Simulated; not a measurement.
# Al2V in the AlB2 type: lattice stability ahead of a resistivity run, part 2 of 3

The plan: relax Al2V in the AlB2 type, check its phonons, and, if the lattice is stable, compute its Eliashberg function and ρ(T).

DFT PBEsol, scalar-relativistic, plane waves, PAW; PAW set soft_1.

So far. Step 2 (Rough relaxation): The largest force is now zero by symmetry and the largest stress component 0.097 GPa. Step 3 (Relaxation): The largest force is now zero by symmetry and the largest stress component 0.023 GPa. The relaxed cell has a = 4.337, c = 2.651 Å (conventional setting).

The structure was built from a prototype and need not be the compound's stable phase.

## 4. Relaxing tightly for phonons

No force is left; the cell is relaxed once more with another smearing and tight thresholds.

input.yaml

```yaml
crystal:
  lattice:
    - [4.3370021613, 3.3613e-06, 0.0]
    - [-2.1685039916, 3.7559523673, 0.0]
    - [0.0, 0.0, 2.6508718105]
  atoms:
    - { symbol: V, position: [0.0, 0.0, 0.0] }
    - { symbol: Al, position: [0.3333333333, 0.6666666667, 0.5] }
    - { symbol: Al, position: [0.6666666667, 0.3333333333, 0.5] }
kpoints:
  mp_grid: { grid: [9, 9, 12] }
hamiltonian:
  xc: pbesol
  pseudopotentials: { kind: paw, paw: { folder: soft_1 }, xc_functional: pbe }
scf:
  occupations: { method: methfessel_paxton, width: 0.2 }
output:
  forces: true
  stress: true
  eigenvalues: true
relax:
  adjacent_minimum: "off"
  f_tol: 0.001
  max_steps: 60
  cell: { stress_tol: 0.01 }
```

The run is started by

```console
$ dft run input.yaml --threads 4 --pin off --max-ram 12288MiB --backend cpu --events-out ev --progress --plain --runs-dir out
```

Numbers of over 12 decimals in the logs are rounded to 6 here.

The program printed:

```text
[the first part of the log is left out]
  E_paw        = -2013.624036  (= ΣΔE_a)
  E_vpaw       = -220.184380  (= ΣTr[D̂ρ^β])
  E_aug_tail   = 0.000941  (compensation charges beyond the density's cutoff)
  E_ewald      = -1298.235030
  E_core_change = 0.187957  (= ΣΔE_core)
  E_smearing   = 0.002175  (= −TS)
  E_closure    = 0.000000  (closes the sum)
  Σ components = -3934.655347   (vs F -3934.655347, Δ=0.00e0)
[...]
--- Stress (GPa, compression-positive) ---
        0.000557       0.000000       0.000000
        0.000000       0.000557      -0.000000
        0.000000      -0.000000       0.003328
  P = ⅓ Tr σ = 0.0015 GPa (0.015 kbar)
--- Band table (eV; the first three rows and the last of 84) ---
[...]
--- Relaxed structure (2 steps of the walk, 2 accepted, 1 SCFs on fresh bases) ---
[...]
cell:  # Å, volume = 43.1739 Å³
    - [4.336784, 3.3611189287611395e-6, 0]
    - [-2.168395, 3.755764, 0]
    - [0, 0, 2.650667]
  atoms:
    - { symbol: V, position: [0, 0, 0] }
    - { symbol: Al, position: [0.333333, 0.666667, 0.500000] }
    - { symbol: Al, position: [0.666667, 0.333333, 0.500000] }
```

The job ended after 2.4 s (4 threads of Arm Neoverse V2, shared host; peak memory 0.37 GiB).

Little changed from the start: no atom moved by 0.005 Å and no cell edge by 0.1 %.

Numbers from this step:

| Quantity | Value |
| --- | --- |
| pressure | 0.001481 GPa |

The largest force is now zero by symmetry and the largest stress component 0.0033 GPa, small enough for phonons.

## 5. Phonons by linear response: q 2×2×2, k 4×4×6

Before any scattering is computed, the phonons show whether the structure is a minimum.

input.yaml

```yaml
crystal:
  lattice:
    - [4.3367843139, 3.3611e-06, 0.0]
    - [-2.1683950677, 3.755763706, 0.0]
    - [0.0, 0.0, 2.6506668849]
  atoms:
    - { symbol: V, position: [0.0, 0.0, 0.0] }
    - { symbol: Al, position: [0.3333333333, 0.6666666667, 0.5] }
    - { symbol: Al, position: [0.6666666667, 0.3333333333, 0.5] }
kpoints:
  mp_grid: { grid: [4, 4, 6] }
hamiltonian:
  xc: pbesol
  pseudopotentials: { kind: paw, paw: { folder: soft_1 }, xc_functional: pbe }
scf:
  occupations: { method: methfessel_paxton, width: 0.2 }
output:
  eigenvalues: true
phonons:
  method: dfpt
  qmesh: [2, 2, 2]
  temperatures: { t_max: 1000, t_step: 50 }
  qpath:
    path:
      - [[0.0, 0.0, 0.0], [0.5, 0.0, 0.0], [0.33333333, 0.33333333, 0.0], [0.0, 0.0, 0.0], [0.0, 0.0, 0.5], [0.5, 0.0, 0.5], [0.33333333, 0.33333333, 0.5], [0.0, 0.0, 0.5]]
      - [[0.5, 0.0, 0.5], [0.5, 0.0, 0.0]]
      - [[0.33333333, 0.33333333, 0.5], [0.33333333, 0.33333333, 0.0]]
    npoints: 10
```

The program printed:

```text
[...]
Crystal: 3 atoms, lattice volume = 43.174 Å³
Basis set: ecut = 420 eV, 903 PW (Γ), exchange–correlation on 60×60×36 points (8 copies of the dense FFT grid, shifted against one another)
Bands: 14, of which v1, the nominal top of the filled ones, is band 10 counted from 1 (9 counted from 0)
Symmetry: 24 space group operations
k-points: 16 of 96
[...]
SCF iter   1: F=—  HF=-3935.110684 eV  |F-HF|=—  |Δ(HF+E_count)|=         —  Δρ=4.12e-2  dr2=8.70e-1  ethr=3.10e-3  ⟨swp⟩=4.4  Hψ=1087  notcnv=0
[...]
SCF iter   9: F=-3934.682049 eV  HF=-3934.682049 eV  |F-HF|=1.82e-12  |Δ(HF+E_count)|=  1.35e-10  S|Δr|=    0.00e0  Δρ=6.41e-8  dr2=2.03e-12  ethr=1.00e-12  ⟨swp⟩=3.1  Hψ=930  notcnv=0
SCF 1 converged in 9 iterations: F = -3934.682049 eV  dr2 = 2.03e-12
[...]
phonons: the bands overlap, so this run is a metal and interpolates without the dipole-dipole term. If the crystal is really an insulator or semiconductor, its LO-TO splitting is missing
NSCF: frozen V_eff on 16 k-points
[...]
DFPT response loops at q = (0, 0, 0) (fractional): preconditioner auto → Kerker (q_TF=auto, 2.379 Å⁻¹) (partly filled bands, converged f_vac=0.000); β = 1.00, the filter's whole step (`scf.mixing.beta` (0.50) is not read by the response loops under this deck's `scf.mixing.preconditioner`; to damp them name `kerker` or `kerker_dos`, under which they read `scf.mixing.beta`, and type it under 1.00, their step now; both keys bind the ground state too); Broyden in place of MSR1
[...]
SCF converged after 9 iterations
Stability not checked: this state was not tested for a lower state beside it, because cold or Methfessel-Paxton smearing, or corrected tetrahedra, fill the levels in a way that the test cannot read (fill_not_monotonic; see scf.lower_state_search)
Free energy (F): -3934.682049 eV
[...]
Internal energy: -3934.679752 eV  (E = F + TS)
E sigma→0 (E₀):  -3934.681475 eV
Entropy (-TS):   -0.002297 eV (-0.766 meV/atom)
Fermi energy:    11.098677 eV
[...]
--- Band table (eV; the first three rows and the last of 16) ---
  k-point 0: bands = [... 6 lower, 7.9376, 9.6295, 10.7202, 11.6639, 11.6639, 12.9671, 12.9671, 14.5850]
  k-point 1: bands = [... 6 lower, 8.3935, 10.0891, 10.7944, 10.7944, 11.2460, 14.1049, 14.1049, 14.5269]
  k-point 2: bands = [... 6 lower, 9.6552, 9.6552, 9.8466, 9.8466, 12.6591, 13.9646, 14.0875, 14.0875]
  k-point 15: bands = [... 6 lower, 7.8122, 8.8984, 9.6439, 11.4953, 11.8596, 12.9196, 13.0111, 13.9442]
--- Phonons (Γ-DFPT): 4 representative perturbations + reference (Σ response iterations 12) ---
  ASR residual: 3.586e-5 → 0.000e0 eV/Å²; symmetrization residual: 2.162e-6 eV/Å²
  ASR residual per site (eV/Å²): 3.59e-5 4.97e-6 4.97e-6
  Γ frequencies (cm⁻¹): -19.25 0.00 0.00 0.00 224.67 234.41 234.41 421.76 421.76
--- Phonons (arbitrary-q DFPT): 4 irreducible q on the 2×2×2 mesh ---
  q = [0.0000, 0.0000, 0.0000] (star 1, of the zone-centre solve; hermiticity 4.26e-7, symmetrization 6.45e-8): -19.25 -0.00 -0.00 0.00 224.67 234.41 234.41 421.76 421.76
  q = [0.0000, 0.0000, -0.5000] (star 1, 4 solved perturbations in 112 linear systems a pass and spin channel, the states on 40 of 96 k-point pairs; hermiticity 2.71e-7, symmetrization 1.35e-7): 152.10 152.10 228.22 264.62 264.62 328.39 391.65 415.38 415.38
[...]
sum rule: each row above includes the acoustic sum rule's correction from the zone centre's row sums; it moved no ω² by more than (0.44 cm⁻¹)²
  mesh force constants: q→R imaginary residual 1.79e-17; ASR residual 3.586e-5 → 0.000e0 eV/Å²; symmetrization residual 1.243e-14 eV/Å²
  interpolated dispersion: 93 rows × 9 modes
  density of states and harmonic sums: on the 16×16×24 q-mesh, interpolated from the force constants of a 2×2×2 supercell (no non-analytic term)
  largest difference from the sums on the solved wave vectors: F 3.20e-2 eV, S 7.10e-5 and C_V 3.90e-5 eV/K
  zero-point energy: 0.140579 eV/cell   skipped modes (ω ≤ 0): 29, of them read as no rigid motion or as one in doubt: 26 (4.704e-2 modes/cell left out, lowest -38.93 cm⁻¹)   left out of the sums: 5.28e-3 of the cell's modes: C_V's classical limit lies that fraction below 3 k_B per atom; for a crystal, a wire or a layer, F and S can be off by more, and a phonons.interpolated_qmesh denser along its periods is the remedy for the sampling
```

The job ended after 9.6 s (4 threads; peak memory 0.45 GiB).

This step gave:

* share of imaginary modes in the plain interpolation between solved wavevectors: 0.0059
* highest frequency, solved or plainly interpolated: 445.1 cm⁻¹

Solved on the 2×2×2 mesh alone; all other wavevectors are interpolated. Phonon branches along the path, in cm⁻¹:

| point | branch 1 | branch 2 | branch 3 | branch 4 | branch 5 | branch 6 | branch 7 | branch 8 | branch 9 |
| --- | --- | --- | --- | --- | --- | --- | --- | --- | --- |
| Γ | -19 | 0 | 0 | 0 | 225 | 234 | 234 | 422 | 422 |
| halfway | -39 | 54 | 89 | 149 | 201 | 213 | 240 | 404 | 422 |
| M | 36 | 83 | 126 | 147 | 194 | 199 | 273 | 377 | 423 |
| halfway | 80 | 92 | 122 | 140 | 180 | 199 | 289 | 361 | 428 |
| K | 110 | 110 | 134 | 134 | 143 | 199 | 326 | 326 | 431 |
| halfway | -30 | 63 | 98 | 161 | 195 | 210 | 244 | 396 | 424 |
| Γ | -19 | 0 | 0 | 0 | 225 | 234 | 234 | 422 | 422 |
| halfway | 119 | 119 | 182 | 232 | 245 | 245 | 308 | 419 | 419 |
| A | 152 | 152 | 228 | 265 | 265 | 328 | 392 | 415 | 415 |
| halfway | 138 | 198 | 235 | 239 | 253 | 337 | 384 | 403 | 423 |
| L | 124 | 209 | 211 | 241 | 272 | 350 | 374 | 384 | 431 |
| halfway | 124 | 211 | 212 | 232 | 288 | 354 | 364 | 371 | 439 |
| H | 124 | 210 | 219 | 219 | 326 | 326 | 363 | 363 | 445 |
| halfway | 135 | 204 | 234 | 242 | 247 | 340 | 382 | 395 | 428 |
| A | 152 | 152 | 228 | 265 | 265 | 328 | 392 | 415 | 415 |
| jump to L | 124 | 209 | 211 | 241 | 272 | 350 | 374 | 384 | 431 |
| halfway | 136 | 171 | 178 | 201 | 258 | 272 | 294 | 381 | 427 |
| M | 36 | 83 | 126 | 147 | 194 | 199 | 273 | 377 | 423 |
| jump to H | 124 | 210 | 219 | 219 | 326 | 326 | 363 | 363 | 445 |
| halfway | 134 | 168 | 168 | 205 | 275 | 275 | 327 | 327 | 438 |
| K | 110 | 110 | 134 | 134 | 143 | 199 | 326 | 326 | 431 |

The phonon branches as a text plot (rows in cm⁻¹):

```
    435 |       *****               **********   *****   ********
    415 |*******     ***************          ***     ***
    395 |   *       **          ******      *****
    375 |    ***               *    **********   ********
    354 |       *  *          *      ********    **      **
    334 |        **          *  *****    **  **** **     ********
    314 |        **         *  *         **        *       **
    294 |       *  *          *         *  *        *
    274 |     **             *   *    **        *********
    254 |   **      **     ***********      ****    *
    233 |***          *******   ********** ********  **      *
    213 | ***       ****      **    **********   ***  ** **** *
    193 |   ******** *       *     *               *** **  ******
    173 |   *   *  **       *     *           **    ***        *
    153 |    *** *** *     *   ****           ***    ****    *  *
    133 |  *  ****         * **    ***********   ****************
    112 |    *  ***** *     *                         *        **
     92 | * * ***  * *    *                             *
     72 |  ***  *   ****   *                           *
     52 | **   *       * **
     32 |**   *       *  *                              *
     12 |*          *  *
     -9 |*   *          *
    -29 | ***        ****
         Γ    M   K     Γ       A     L   H    A|L     M|H      K
```

Among the solved wavevectors the lowest mode, translations apart, is -19.3 cm⁻¹, imaginary.

## 6. Phonons by linear response: q 3×3×3, k 6×6×9

An imaginary mode on so few k-points may come from the sampling, so the phonons are repeated with another q and k mesh.

Edit input.yaml of step 5 so:

```diff
@@ -10,3 +10,3 @@
 kpoints:
-  mp_grid: { grid: [4, 4, 6] }
+  mp_grid: { grid: [6, 6, 9] }
 hamiltonian:
@@ -20,3 +20,3 @@
   method: dfpt
-  qmesh: [2, 2, 2]
+  qmesh: [3, 3, 3]
   temperatures: { t_max: 1000, t_step: 50 }
```

The program printed:

```text
[...]
Crystal: 3 atoms, lattice volume = 43.174 Å³
Basis set: ecut = 420 eV, 903 PW (Γ), exchange–correlation on 60×60×36 points (8 copies of the dense FFT grid, shifted against one another)
Bands: 14, of which v1, the nominal top of the filled ones, is band 10 counted from 1 (9 counted from 0)
Symmetry: 24 space group operations
k-points: 35 of 324
[...]
SCF iter   1: F=—  HF=-3935.081323 eV  |F-HF|=—  |Δ(HF+E_count)|=         —  Δρ=4.14e-2  dr2=8.78e-1  ethr=3.10e-3  ⟨swp⟩=4.3  Hψ=2409  notcnv=0
[...]
SCF iter   9: F=-3934.656165 eV  HF=-3934.656165 eV  |F-HF|=2.27e-12  |Δ(HF+E_count)|=  1.59e-11  S|Δr|=    0.00e0  Δρ=5.74e-8  dr2=1.80e-12  ethr=1.00e-12  ⟨swp⟩=3.6  Hψ=1872  notcnv=0
SCF 1 converged in 9 iterations: F = -3934.656165 eV  dr2 = 1.80e-12
[...]
SCF converged after 9 iterations
[...]
Free energy (F): -3934.656165 eV
[...]
Internal energy: -3934.660562 eV  (E = F + TS)
E sigma→0 (E₀):  -3934.657264 eV
Entropy (-TS):   0.004398 eV (1.466 meV/atom)
Fermi energy:    11.098597 eV
[...]
--- Band table (eV; the first three rows and the last of 35) ---
  k-point 0: bands = [... 6 lower, 7.9435, 9.6145, 10.7228, 11.6632, 11.6632, 12.9645, 12.9645, 14.6013]
  k-point 1: bands = [... 6 lower, 8.1480, 9.8576, 10.9592, 11.1661, 11.1661, 13.5748, 13.5748, 14.5803]
  k-point 2: bands = [... 6 lower, 8.7453, 10.1629, 10.4307, 10.4307, 11.6420, 14.4652, 14.4652, 14.4969]
  k-point 34: bands = [... 6 lower, 8.7125, 8.7125, 9.3853, 11.1855, 12.3520, 12.3520, 13.3708, 13.3708]
[...]
ASR residual: 4.504e-5 → 0.000e0 eV/Å²; symmetrization residual: 5.630e-6 eV/Å²
  ASR residual per site (eV/Å²): 4.50e-5 9.14e-6 9.14e-6
  Γ frequencies (cm⁻¹): -39.35 0.00 0.00 0.00 222.84 233.22 233.22 406.32 406.32
--- Phonons (arbitrary-q DFPT): 6 irreducible q on the 3×3×3 mesh ---
[...]
interpolated dispersion: 93 rows × 9 modes
[...]
```

It took 54 s on 4 threads; peak memory 0.74 GiB.

Numbers from this step:

```
share of imaginary modes in the plain interpolation between solved wavevectors : 0.0013
highest frequency, solved or plainly interpolated                              : 441.5 cm⁻¹
```

Solved on the 3×3×3 mesh alone; all other wavevectors are interpolated. The phonon branches at the labelled points (cm⁻¹):

| point | branch 1 | branch 2 | branch 3 | branch 4 | branch 5 | branch 6 | branch 7 | branch 8 | branch 9 |
| --- | --- | --- | --- | --- | --- | --- | --- | --- | --- |
| Γ | -39 | 0 | 0 | 0 | 223 | 233 | 233 | 406 | 406 |
| halfway | 14 | 44 | 88 | 141 | 191 | 213 | 226 | 397 | 414 |
| M | 80 | 86 | 124 | 148 | 184 | 198 | 268 | 371 | 416 |
| halfway | 89 | 120 | 130 | 140 | 187 | 197 | 287 | 359 | 414 |
| K | 107 | 107 | 133 | 176 | 176 | 196 | 326 | 326 | 411 |
| halfway | 54 | 55 | 97 | 151 | 182 | 210 | 234 | 392 | 414 |
| Γ | -39 | 0 | 0 | 0 | 223 | 233 | 233 | 406 | 406 |
| halfway | 119 | 119 | 179 | 226 | 226 | 228 | 302 | 410 | 410 |
| A | 148 | 148 | 216 | 234 | 234 | 325 | 388 | 414 | 414 |
| halfway | 137 | 199 | 216 | 224 | 228 | 338 | 383 | 401 | 422 |
| L | 126 | 189 | 202 | 209 | 274 | 355 | 372 | 382 | 430 |
| halfway | 121 | 187 | 198 | 200 | 292 | 357 | 365 | 370 | 436 |
| H | 118 | 188 | 188 | 193 | 330 | 330 | 363 | 363 | 442 |
| halfway | 133 | 203 | 211 | 218 | 238 | 342 | 381 | 394 | 426 |
| A | 148 | 148 | 216 | 234 | 234 | 325 | 388 | 414 | 414 |
| jump to L | 126 | 189 | 202 | 209 | 274 | 355 | 372 | 382 | 430 |
| halfway | 138 | 161 | 168 | 195 | 261 | 270 | 290 | 376 | 423 |
| M | 80 | 86 | 124 | 148 | 184 | 198 | 268 | 371 | 416 |
| jump to H | 118 | 188 | 188 | 193 | 330 | 330 | 363 | 363 | 442 |
| halfway | 126 | 170 | 170 | 195 | 275 | 275 | 329 | 329 | 427 |
| K | 107 | 107 | 133 | 176 | 176 | 196 | 326 | 326 | 411 |

The phonon branches as a text plot (rows in cm⁻¹):

```
    431 |                           **********   ****    *****
    411 |***************************          ***    ****     ***
    391 |  **       **          *******     ******
    371 |    ***               *    **********   ********
    351 |       ****          *     **********   **      **
    331 |                    *   ***          *** **     ********
    311 |        **         *  **        **        *        *
    291 |       *  *          *         *  *        *
    271 |     **             *       ***         ********
    251 |    *      *      *                *       **       *
    231 |****        ****************        ****    **
    211 | ****      ****      ***** ****    *******   **      *
    191 |     ****** *       *     * *******     ***** **********
    171 |   **   ****       *     *           **   ** *    ***  *
    151 |   ****   * *     *   ****           ***   *****     *
    131 |     ******       * **    ******   **   ********  ******
    111 |  * *  ***** *     *            ***           * **     *
     91 | * * ********    *                             *
     71 |  * **     * **   *                            *
     51 | * *        * * **
     31 |* **            *
     11 |*            *
     -9 |***          ***
    -29 |**            **
         Γ    M   K     Γ       A     L   H    A|L     M|H      K
```

The modes has structure finer than the step of the table below, so its rows give means over 20 cm⁻¹, whole bins alone (the curve runs from -49.3 to 464 cm⁻¹). Peaks (cm⁻¹: height): Al 128.4: 0.0450, 222.1: 0.0181, 254.5: 0.0193, 270.6: 0.0227, 374.0: 0.0291, 416.1: 0.0529; V 199.5: 0.0610.

Phonopy on the run's constants, 15x15x21 mesh, Gaussian sigma 3.7 cm⁻¹. Modes against wavenumber; means over each step; values in 1/cm⁻¹/cell:

| wavenumber (cm⁻¹) | Al | V |
| --- | --- | --- |
| -20 | 2.8e-4 | 1.9e-4 |
| 0 | 4.2e-5 | 3.6e-5 |
| 20 | 7.2e-4 | 6.2e-4 |
| 40 | 0.00131 | 8.0e-4 |
| 60 | 0.00252 | 0.00162 |
| 80 | 0.00484 | 0.00314 |
| 100 | 0.00723 | 0.00451 |
| 120 | 0.0259 | 0.00632 |
| 140 | 0.0225 | 0.00690 |
| 160 | 0.0110 | 0.0144 |
| 180 | 0.00901 | 0.0282 |
| 200 | 0.00772 | 0.0493 |
| 220 | 0.0143 | 0.0234 |
| 240 | 0.0124 | 0.00403 |
| 260 | 0.0166 | 0.00140 |
| 280 | 0.0170 | 9.3e-4 |
| 300 | 0.0111 | 6.1e-4 |
| 320 | 0.0107 | 6.3e-4 |
| 340 | 0.0137 | 7.1e-4 |
| 360 | 0.0182 | 8.7e-4 |
| 380 | 0.0249 | 5.8e-4 |
| 400 | 0.0203 | 1.8e-4 |
| 420 | 0.0403 | 4.5e-4 |
| 440 | 0.00745 | 2.8e-5 |

No LO-TO term; unit eigenvectors of the mass-weighted matrix. The modes at Γ (shares of kinetic energy by element, %) (negative means imaginary):

| mode | frequency (cm⁻¹) | symmetry | V % | Al % |
| --- | --- | --- | --- | --- |
| 1 | -39.3 | B1g | 0 | 100 |
| 2 | 0.0 | unnamed | 49 | 51 |
| 3 | 0.0 | unnamed | 49 | 51 |
| 4 | 0.0 | unnamed | 49 | 51 |
| 5 | 222.8 | A2u | 51 | 49 |
| 6 | 233.2 | E1u | 51 | 49 |
| 7 | 233.2 | E1u | 51 | 49 |
| 8 | 406.3 | E2g | 0 | 100 |
| 9 | 406.3 | E2g | 0 | 100 |

Displacements in mode 1 (-39.3 cm⁻¹), the largest set to 1:
```
V1   0.00  0.00  0.00
Al2  0.00  0.00 -1.00
Al3  0.00  0.00  1.00
```

Displacements in mode 7 (233.2 cm⁻¹), the largest set to 1:
```
V1   0.00  1.00  0.00
Al2  0.00 -0.94  0.00
Al3  0.00 -0.94  0.00
```

Among the solved wavevectors the lowest mode, translations apart, is -39.3 cm⁻¹, imaginary.

(Continued in part 3 of 3.)

[Logs are printed without paths, hosts, clocks, repeated set-up lines and the standing remarks that a program may print on its own settings, such as how far it seeks lower states.]

[Hosts, paths, dates, database ids (printed as entryN), source tags and the programs' standing remarks are cut or masked in the printed files.]
